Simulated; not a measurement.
## Surface bands of Ge(111)-(1x1)-In, T4 site, H below

Which states of Ge(111)-(1x1)-In, T4 site, H below live at the surface?

Main program and level: unnamed code; plane-wave DFT, PBE, built-in PAW, in the first sound run; inputs show where later runs differ.

## (1) Starting point

The cell holds 12 atoms: 1 H, 10 Ge and 1 In. Cell: a = 4.002 Å, b = 4.002 Å, c = 34.988 Å, α = 90.0°, β = 90.0°, γ = 120.0°. Vacuum lies along c.

## (2) Relaxation

The structure is relaxed first, because levels and dipoles at a surface follow the positions of the outer atoms.

Input file input.yaml:

```yaml
crystal:
  lattice:
    - [4.00222438, 0.0, 0.0]
    - [-2.00111219, 3.46602799, 0.0]
    - [0.0, 0.0, 34.9881607254]
  atoms:
    - { symbol: H, position: [0.0, 0.0, 0.257229869] }
    - { symbol: Ge, position: [0.0, 0.0, 0.3001015138] }
    - { symbol: Ge, position: [0.66666667, 0.33333333, 0.3234508587] }
    - { symbol: Ge, position: [0.66666667, 0.33333333, 0.3934988933] }
    - { symbol: Ge, position: [0.33333333, 0.66666667, 0.4168482382] }
    - { symbol: Ge, position: [0.33333333, 0.66666667, 0.4868962727] }
    - { symbol: Ge, position: [0.0, 0.0, 0.5102456176] }
    - { symbol: Ge, position: [0.0, 0.0, 0.5802936522] }
    - { symbol: Ge, position: [0.66666667, 0.33333333, 0.6036429971] }
    - { symbol: Ge, position: [0.66666667, 0.33333333, 0.6736910316] }
    - { symbol: Ge, position: [0.33333333, 0.66666667, 0.6970403765] }
    - { symbol: In, position: [0.66666667, 0.33333333, 0.742770131] }
kpoints:
  mp_grid: { grid: [12, 12, 1] }
hamiltonian:
  xc: pbe
scf:
  occupations: { method: fermi_dirac, width: 0.1 }
  convergence: { dr2_threshold: 1.0e-08 }
efield:
  axis: 3
  dipole_correction: true
  ramp_position: 0.97
  ramp_width: 0.06
relax:
  f_tol: 0.01
  max_steps: 60
  constraints: [{ sites: [1, 2, 3, 4] }]
output:
  write_potential: true
  write_density: true
  volumetric_format: npy
```

Launch:

```console
dft run input.yaml --threads 4 --pin off --max-ram 12288MiB --backend cpu --events-out ev --progress --plain --runs-dir out
```

Numbers of over 12 decimals in the logs are rounded to 6 here.

The program printed:

```text
Engine: dft, aarch64-unknown-linux-gnu
Pseudopotentials: kind: paw
Pseudopotential: H, paw, valence charge 1, recommended cutoff 420 eV (normal), H.paw
Pseudopotential: Ge, paw, valence charge 14, recommended cutoff 420 eV (normal), Ge.paw
Pseudopotential: In, paw, valence charge 13, recommended cutoff 420 eV (normal), In.paw
Functional definition: PBE
  parameter kappa = 0.804
  parameter beta = 0.066725
  exchange = pbe_x(kappa = kappa, mu = beta*pi^2/3)
  correlation = pbe_c(beta = beta)
Crystal: 12 atoms, lattice volume = 485.350 Å³
Basis set: ecut = 420 eV, 9549 PW (Γ), exchange–correlation on 54×54×480 points (8 copies of the dense FFT grid, shifted against one another)
Bands: 93, of which v1, the nominal top of the filled ones, is band 77 counted from 1 (76 counted from 0)
Symmetry: 6 space group operations
Space group: P3m1 (ITA 156), of the structure as read, at distance tolerance 7.9e-5 Å
k-points: 19 of 144 (time reversal used)
Non-local potential: H, projectors of the file, l = 0: 2, l = 1: 1
Non-local potential: Ge, projectors of the file, l = 0: 2, l = 1: 2, l = 2: 3, l = 3: 1
Non-local potential: In, projectors of the file, l = 0: 2, l = 1: 2, l = 2: 2, l = 3: 2
PAW form: soft (Blöchl's): semilocal exchange-correlation on the pseudo side does not see the compensation charge
PAW one-centre angular grid: H, 110 points (default); XC on 64 Gauss nodes
PAW one-centre angular grid: Ge, 590 points (default); XC on 64 Gauss nodes
PAW one-centre angular grid: In, 590 points (default); XC on 64 Gauss nodes
Initial density: superposition of atomic densities (neutral atoms: chi_scale 0, normalization atom), corrected by the library's trained network
Initial wavefunctions: pseudopotential atomic-orbital guess
Functional: x = pbe(κ = 0.804, μ = 0.219515), c = pbe(β = 0.066725)
SCF iter   1: F=—  HF=-48561.261361 eV  |F-HF|=—  |Δ(HF+E_count)|=         —  Δρ=1.72e-3  dr2=1.04e-1  ethr=1.77e-3  p=-0.008 e·Å  D=-3.05e-3 V/Å  ΔV_dip=0.11 eV  dr2_dipole=4.77e-3  V_vac-E_F(+/−)=3.97/3.86 eV  ⟨swp⟩=7.1  Hψ=6705  notcnv=0  defer=17
efield: sawtooth ramp at fractional position 0.9700 (set: `efield.ramp_position`, or a place that a band, a saddle search or an elastic batch's reference lends), width 0.0600; the density the first Hamiltonian is built on has a dipole p = -0.008 e·Å; the dipole correction subtracts the counter field D = -3.05e-3 V/Å, which shifts the + side's vacuum level by +0.11 eV against the − side's; the planar-averaged density in the ramp window peaks in size at 2.1e-5 e/Å³
preconditioner: auto → LDOS  [metal: Δε(μ)=0.046 eV  Ē_g=21.711 eV  σ=0.100 eV  W_gap=0.12  n_scr=114 (ndim 8)  ℏωp=20.9 eV  f_vac=0.464  D(μ)=1.55/eV (n_scr^D=8)  β→1.0]
SCF iter   2: F=—  HF=-48561.281499 eV  |F-HF|=—  |Δ(HF+E_count)|=   2.01e-2  Δρ=2.07e-3  dr2=2.50e-1  ethr=6.76e-5  p=0.026 e·Å  D=9.76e-3 V/Å  ΔV_dip=-0.34 eV  dr2_dipole=3.46e-2  V_vac-E_F(+/−)=4.12/4.46 eV  ⟨swp⟩=3.6  Hψ=4115  notcnv=0  defer=59
SCF iter   3: F=—  HF=-48561.260549 eV  |F-HF|=—  |Δ(HF+E_count)|=   2.09e-2  Δρ=1.16e-3  dr2=8.97e-2  ethr=6.76e-5  p=-0.042 e·Å  D=-1.58e-2 V/Å  ΔV_dip=0.55 eV  dr2_dipole=1.21e-2  V_vac-E_F(+/−)=4.11/3.55 eV  ⟨swp⟩=3.2  Hψ=4157  notcnv=0  defer=50
SCF iter   4: F=—  HF=-48561.247772 eV  |F-HF|=—  |Δ(HF+E_count)|=   1.28e-2  Δρ=2.57e-4  dr2=3.56e-3  ethr=5.82e-5  p=-0.018 e·Å  D=-6.70e-3 V/Å  ΔV_dip=0.23 eV  dr2_dipole=9.48e-4  V_vac-E_F(+/−)=4.09/3.86 eV  ⟨swp⟩=1.4  Hψ=2097  notcnv=0  defer=40
SCF iter   5: F=—  HF=-48561.247383 eV  |F-HF|=—  |Δ(HF+E_count)|=   3.89e-4  Δρ=1.21e-4  dr2=4.14e-4  ethr=2.31e-6  p=-0.015 e·Å  D=-5.56e-3 V/Å  ΔV_dip=0.19 eV  dr2_dipole=1.51e-5  V_vac-E_F(+/−)=4.10/3.90 eV  ⟨swp⟩=2.0  Hψ=1940  notcnv=0  defer=39
SCF iter   6: F=—  HF=-48561.247321 eV  |F-HF|=—  |Δ(HF+E_count)|=   6.18e-5  Δρ=4.55e-5  dr2=2.63e-5  ethr=2.69e-7  p=-0.014 e·Å  D=-5.33e-3 V/Å  ΔV_dip=0.19 eV  dr2_dipole=4.40e-6  V_vac-E_F(+/−)=4.10/3.91 eV  ⟨swp⟩=2.0  Hψ=1990  notcnv=0  defer=39
SCF iter   7: F=—  HF=-48561.246999 eV  |F-HF|=—  |Δ(HF+E_count)|=   3.22e-4  Δρ=1.49e-5  dr2=2.89e-6  ethr=1.71e-8  p=-0.014 e·Å  D=-5.37e-3 V/Å  ΔV_dip=0.19 eV  dr2_dipole=6.06e-7  V_vac-E_F(+/−)=4.10/3.91 eV  ⟨swp⟩=2.0  Hψ=2176  notcnv=0  defer=39
SCF iter   8: F=—  HF=-48561.247052 eV  |F-HF|=—  |Δ(HF+E_count)|=   5.30e-5  Δρ=6.56e-6  dr2=3.61e-7  ethr=1.88e-9  p=-0.014 e·Å  D=-5.36e-3 V/Å  ΔV_dip=0.19 eV  dr2_dipole=3.66e-10  V_vac-E_F(+/−)=4.10/3.91 eV  ⟨swp⟩=2.1  Hψ=2774  notcnv=0  defer=42
SCF iter   9: F=—  HF=-48561.247052 eV  |F-HF|=—  |Δ(HF+E_count)|=   3.10e-7  Δρ=2.54e-6  dr2=6.21e-8  ethr=2.34e-10  p=-0.014 e·Å  D=-5.36e-3 V/Å  ΔV_dip=0.19 eV  dr2_dipole=2.49e-9  V_vac-E_F(+/−)=4.10/3.91 eV  ⟨swp⟩=2.9  Hψ=3393  notcnv=0  defer=42
SCF iter  10: F=-48561.247052 eV  HF=-48561.247052 eV  |F-HF|=9.11e-9  |Δ(HF+E_count)|=   6.35e-8  Δρ=1.04e-6  dr2=8.57e-9  ethr=6.49e-12  p=-0.014 e·Å  D=-5.35e-3 V/Å  ΔV_dip=0.19 eV  dr2_dipole=2.00e-10  V_vac-E_F(+/−)=4.10/3.91 eV  ⟨swp⟩=6.9  Hψ=11523  notcnv=0
SCF 1 converged in 10 iterations: F = -48561.247052 eV  dr2 = 8.57e-9
  greatest PAW one-centre occupation: 0.998 electrons in one spin orbital (limit 2), on the Ge atom at site 9 (counted from 0), in its partial waves of l = 2
relax step   1: F+E_penalty+E_count = -48561.24705197 eV  Δ(F+E_penalty+E_count) = +0.000e0 eV  max|allowed force component| = 4.651e0 eV/Å  Δτ_max = 0.0000 Å  (10 SCF iters, accepted)
Initial density: handed on by an earlier stage of this run
Initial wavefunctions: those handed on with the density
iter 1 solved again at ethr=5.23e-5 eV; its pass at ethr=3.10e-3 eV (dr2=8.06e-2 eV) is discarded
SCF iter   1: F=—  HF=-48562.150470 eV  |F-HF|=—  |Δ(HF+E_count)|=         —  Δρ=3.03e-3  dr2=8.06e-2  ethr=5.23e-5  p=-0.014 e·Å  D=-5.36e-3 V/Å  ΔV_dip=0.19 eV  dr2_dipole=2.92e-2  V_vac-E_F(+/−)=4.08/3.89 eV  ⟨swp⟩=1.8  Hψ=6248  notcnv=0  defer=41
efield: sawtooth ramp at fractional position 0.9700 (set: `efield.ramp_position`, or a place that a band, a saddle search or an elastic batch's reference lends), width 0.0600; the density the first Hamiltonian is built on has a dipole p = -0.014 e·Å; the dipole correction subtracts the counter field D = -5.36e-3 V/Å, which shifts the + side's vacuum level by +0.19 eV against the − side's; the planar-averaged density in the ramp window peaks in size at 4.6e-6 e/Å³
preconditioner: auto → LDOS  [metal: Δε(μ)=0.044 eV  Ē_g=21.672 eV  σ=0.100 eV  W_gap=0.11  n_scr=114 (ndim 8)  ℏωp=20.9 eV  f_vac=0.458  D(μ)=1.28/eV (n_scr^D=6)  β→1.0]
[...]
SCF iter   9: F=-48562.453273 eV  HF=-48562.453273 eV  |F-HF|=4.39e-9  |Δ(HF+E_count)|=   2.68e-8  Δρ=7.06e-7  dr2=4.01e-9  ethr=6.49e-12  p=0.022 e·Å  D=8.08e-3 V/Å  ΔV_dip=-0.28 eV  dr2_dipole=3.64e-10  V_vac-E_F(+/−)=3.86/4.14 eV  ⟨swp⟩=8.8  Hψ=11005  notcnv=0
SCF 3 converged in 9 iterations: F = -48562.453273 eV  dr2 = 4.01e-9
relax step   3: F+E_penalty+E_count = -48562.45327285 eV  Δ(F+E_penalty+E_count) = -3.131e-1 eV  max|allowed force component| = 7.894e-1 eV/Å  Δτ_max = 0.1945 Å  (9 SCF iters, accepted)
[...]
relax step   4: F+E_penalty+E_count = -48562.55751101 eV  Δ(F+E_penalty+E_count) = -1.042e-1 eV  max|allowed force component| = 3.479e-1 eV/Å  Δτ_max = 0.1945 Å  (9 SCF iters, accepted)
[...]
relax step   5: F+E_penalty+E_count = -48562.61227407 eV  Δ(F+E_penalty+E_count) = -5.476e-2 eV  max|allowed force component| = 1.192e-1 eV/Å  Δτ_max = 0.2000 Å  (9 SCF iters, accepted)
[...]
relax step   6: F+E_penalty+E_count = -48562.62860303 eV  Δ(F+E_penalty+E_count) = -1.633e-2 eV  max|allowed force component| = 3.439e-2 eV/Å  Δτ_max = 0.1751 Å  (9 SCF iters, accepted)
[...]
relax step   7: F+E_penalty+E_count = -48562.62872314 eV  Δ(F+E_penalty+E_count) = -1.201e-4 eV  max|allowed force component| = 1.668e-2 eV/Å  Δτ_max = 0.0116 Å  (7 SCF iters, accepted)
SCF iter   1: F=—  HF=-48562.628966 eV  |F-HF|=—  |Δ(HF+E_count)|=         —  Δρ=3.89e-5  dr2=9.45e-6  ethr=2.15e-8  p=0.039 e·Å  D=1.45e-2 V/Å  ΔV_dip=-0.51 eV  dr2_dipole=1.24e-6  V_vac-E_F(+/−)=3.72/4.22 eV  ⟨swp⟩=3.2  Hψ=3913  notcnv=0  defer=54
efield: sawtooth ramp at fractional position 0.9700 (set: `efield.ramp_position`, or a place that a band, a saddle search or an elastic batch's reference lends), width 0.0600; the density the first Hamiltonian is built on has a dipole p = 0.039 e·Å; the dipole correction subtracts the counter field D = 1.45e-2 V/Å, which shifts the + side's vacuum level by -0.51 eV against the − side's; the planar-averaged density in the ramp window peaks in size at 2.5e-5 e/Å³
preconditioner: auto → LDOS  [metal: Δε(μ)=0.032 eV  Ē_g=21.474 eV  σ=0.100 eV  W_gap=0.08  n_scr=114 (ndim 8)  ℏωp=20.9 eV  f_vac=0.435  D(μ)=1.01/eV (n_scr^D=6)  β→1.0]
SCF iter   2: F=—  HF=-48562.628754 eV  |F-HF|=—  |Δ(HF+E_count)|=   2.12e-4  Δρ=1.26e-5  dr2=8.61e-6  ethr=6.14e-9  p=0.039 e·Å  D=1.44e-2 V/Å  ΔV_dip=-0.51 eV  dr2_dipole=3.39e-7  V_vac-E_F(+/−)=3.72/4.22 eV  ⟨swp⟩=2.0  Hψ=2334  notcnv=0  defer=54
SCF iter   3: F=—  HF=-48562.628753 eV  |F-HF|=—  |Δ(HF+E_count)|=   1.02e-6  Δρ=7.95e-6  dr2=2.70e-6  ethr=5.59e-9  p=0.039 e·Å  D=1.45e-2 V/Å  ΔV_dip=-0.51 eV  dr2_dipole=1.03e-7  V_vac-E_F(+/−)=3.72/4.22 eV  ⟨swp⟩=2.0  Hψ=2019  notcnv=0  defer=54
SCF iter   4: F=—  HF=-48562.628752 eV  |F-HF|=—  |Δ(HF+E_count)|=   4.35e-7  Δρ=1.50e-6  dr2=6.01e-8  ethr=1.75e-9  p=0.039 e·Å  D=1.45e-2 V/Å  ΔV_dip=-0.51 eV  dr2_dipole=1.46e-9  V_vac-E_F(+/−)=3.72/4.22 eV  ⟨swp⟩=2.0  Hψ=1968  notcnv=0  defer=54
SCF iter   5: F=-48562.628752 eV  HF=-48562.628752 eV  |F-HF|=2.40e-9  |Δ(HF+E_count)|=   1.00e-8  Δρ=4.70e-7  dr2=3.59e-9  ethr=6.49e-12  p=0.039 e·Å  D=1.45e-2 V/Å  ΔV_dip=-0.51 eV  dr2_dipole=1.43e-14  V_vac-E_F(+/−)=3.72/4.22 eV  ⟨swp⟩=6.9  Hψ=10517  notcnv=0
SCF 8 converged in 5 iterations: F = -48562.628752 eV  dr2 = 3.59e-9
relax step   8: F+E_penalty+E_count = -48562.62875230 eV  Δ(F+E_penalty+E_count) = -2.916e-5 eV  max|allowed force component| = 3.718e-4 eV/Å  Δτ_max = 0.0015 Å  (5 SCF iters, accepted)
NSCF: frozen V_eff on 19 k-points
the band table was solved once a step of the walk had ended and its energy, with any forces and stress, was formed, with the checks that follow a solve (7993 applications of the Hamiltonian). They found nothing against the state; the energy, forces and stress were not computed again (output.eigenvalues in the input reference)
WARN: The output density's exchange-correlation potential varies sharply where the density is thin. Do not read a vacuum level from v_tot or v_xc, or from such a field of the output density. On a cell that repeats whose density bears no net charge and no dipole along the vacuum's axis use v_es (v_loc + v_h of the components); under efield.dipole_correction with no amplitude use v_es + v_field, which holds any externa [...]
SCF converged after 5 iterations
Free energy (F): -48562.628752 eV
Harris-Foulkes:  -48562.628752 eV  (|F-HF|=2.40e-9)
Internal energy: -48562.592891 eV  (E = F + TS)
E sigma→0 (E₀):  -48562.610822 eV
Entropy (-TS):   -0.035861 eV (-2.988 meV/atom)
Fermi energy:    2.674034 eV
Dipole field:    D = 0.014460 V/Å  (p = 0.038786 e·Å, saw-weighted, corrected)
Work function:   Φ+ = 3.7175 eV   Φ− = 4.2235 eV
Levels:          The Fermi level and band energies are counted from a zero that moves with the ramp; work functions are not
--- Per-component energies (eV) ---
  E_band       = -2430.251826
  E_kinetic    = 1363.771784
  E_local      = -230152.975738  (includes V_loc(G=0)·N_el)
  E_nonlocal   = 4550.946272
  E_hartree    = 112993.818620
  E_xc         = -978.463463
  E_vxc        = -754.316709  (∫ρ·V_xc dr)
  E_paw        = -24348.190681  (= ΣΔE_a)
  E_vpaw       = -3423.543404  (= ΣTr[D̂ρ^β])
  E_aug_tail   = 0.001978  (compensation charges beyond the density's cutoff)
  E_efield     = 0.000280  (sawtooth field / dipole correction)
  E_vefield    = -1.766754  (∫n·V_field dr)
  E_ewald      = 88008.498057
  E_smearing   = -0.035861  (= −TS)
  E_closure    = 0.000000  (closes the sum)
  Σ components = -48562.628752   (vs F -48562.628752, Δ=0.00e0)
--- Forces (eV/Å), atoms counted from 1 ---
  atom   1  H      0.00000000    -0.00000000     0.00004889
  atom   2  Ge     0.00000000     0.00000000    -0.01113422
  atom   3  Ge     0.00000000    -0.00000000    -0.20390775
  atom   4  Ge     0.00000000     0.00000000    -0.06538689
  atom   5  Ge    -0.00000000    -0.00000000     0.28058954
  atom   6  Ge     0.00000000     0.00000000     0.00003847
  atom   7  Ge     0.00000000    -0.00000000    -0.00013223
  atom   8  Ge     0.00000000     0.00000000    -0.00037177
  atom   9  Ge     0.00000000    -0.00000000     0.00016442
  atom  10  Ge     0.00000000     0.00000000    -0.00012481
  atom  11  Ge     0.00000000    -0.00000000     0.00003684
  atom  12  In     0.00000000     0.00000000     0.00018629
  max |Σ_I F_I| component: 6.77e-6 eV/Å
--- Band table (eV; the first three rows and the last of 19) ---
  k-point 0: bands = [... 73 lower, 2.4019, 2.4019, 2.6728, 2.6728, 2.9879, 3.0397, 3.3106, 3.5202, ... 12 higher]
  k-point 1: bands = [... 73 lower, 1.9270, 2.2592, 2.4662, 2.5357, 3.7662, 3.8209, 4.0332, 4.1097, ... 12 higher]
  k-point 2: bands = [... 73 lower, 1.5652, 1.9117, 2.1994, 2.3450, 3.9574, 4.3444, 4.4371, 4.5124, ... 12 higher]
  k-point 18: bands = [... 73 lower, 0.1215, 0.1367, 0.5965, 0.8139, 2.7076, 4.0746, 4.2974, 4.5617, ... 12 higher]
--- Relaxed structure (8 steps of the walk, 8 accepted, 0 SCFs on fresh bases) ---
  F+E_penalty+E_count = -48562.62875230 eV   max|allowed force component| = 3.718e-4 eV/Å
  atoms:
    - { symbol: H, position: [-4.865541713715757e-17, 2.7142623425736627e-17, 0.255589] }
    - { symbol: Ge, position: [-4.7287276706707395e-17, 2.775557561562891e-17, 0.3001015138] }
    - { symbol: Ge, position: [0.666667, 0.333333, 0.3234508587] }
    - { symbol: Ge, position: [0.666667, 0.333333, 0.393499] }
    - { symbol: Ge, position: [0.333333, 0.666667, 0.416848] }
    - { symbol: Ge, position: [0.333333, 0.666667, 0.488042] }
    - { symbol: Ge, position: [-4.526977054884458e-17, 2.86594556487453e-17, 0.512665] }
    - { symbol: Ge, position: [-4.4257828469160415e-17, 2.911282439655905e-17, 0.583927] }
    - { symbol: Ge, position: [0.666667, 0.333333, 0.608394] }
    - { symbol: Ge, position: [0.666667, 0.333333, 0.679800] }
    - { symbol: Ge, position: [0.333333, 0.666667, 0.709193] }
    - { symbol: In, position: [0.666667, 0.333333, 0.770357] }
```

Wall time 2.4 min (4 threads of Arm Neoverse V2, shared host); peak memory 1.6 GiB; 9.5 min of CPU time.

Step by step:

```
step  energy less that of the first step (eV)  largest force component (eV/Å)
   1                                   0.0000                          4.6511
   2                                  -0.8932                          1.9788
   3                                  -1.2062                          0.7894
   4                                  -1.3105                          0.3479
   5                                  -1.3652                          0.1192
   6                                  -1.3816                          0.0344
   7                                  -1.3817                          0.0167
   8                                  -1.3817                          0.0004
```

Forces are held to the 6 operations that the run works with; a distortion that breaks them can't arise in this run.

The atoms that moved most (Å):

```
atom     dx     dy      dz  length
In12  0.000  0.000   0.965   0.965
Ge11  0.000  0.000   0.425   0.425
Ge10  0.000  0.000   0.214   0.214
 Ge9  0.000  0.000   0.166   0.166
 Ge8  0.000  0.000   0.127   0.127
 Ge7  0.000  0.000   0.085   0.085
  H1  0.000  0.000  -0.057   0.057
 Ge6  0.000  0.000   0.040   0.040
```

Numbers from this step:

| Item | Value |
| --- | --- |
| energy at zero smearing | -48562.6108 eV |
| work function, upper face | 3.718 eV |
| work function, lower face | 4.224 eV |
| dipole along the normal | 0.03879 e·Å |
| step between the vacuum levels | -0.5060 eV |

The relaxation took 8 steps and lowered the energy by 1.4 eV; the largest force on the free atoms ends at 3.7e-4 eV/Å.

The work function of the upper face is 3.72 eV.

(Part 1 of 3 ends here.)

[Logs are printed without paths, hosts, clocks, repeated set-up lines and the standing remarks that a program may print on its own settings, such as how far it seeks lower states.]

[Hosts, paths, dates, database ids (printed as entryN), source tags and the programs' standing remarks are cut or masked in the printed files.]

[Maps of the electrostatic potential energy from the program leave out the sawtooth potential of an applied field or a dipole correction, so their vacuum need not be flat; planar profiles and work functions include it.]
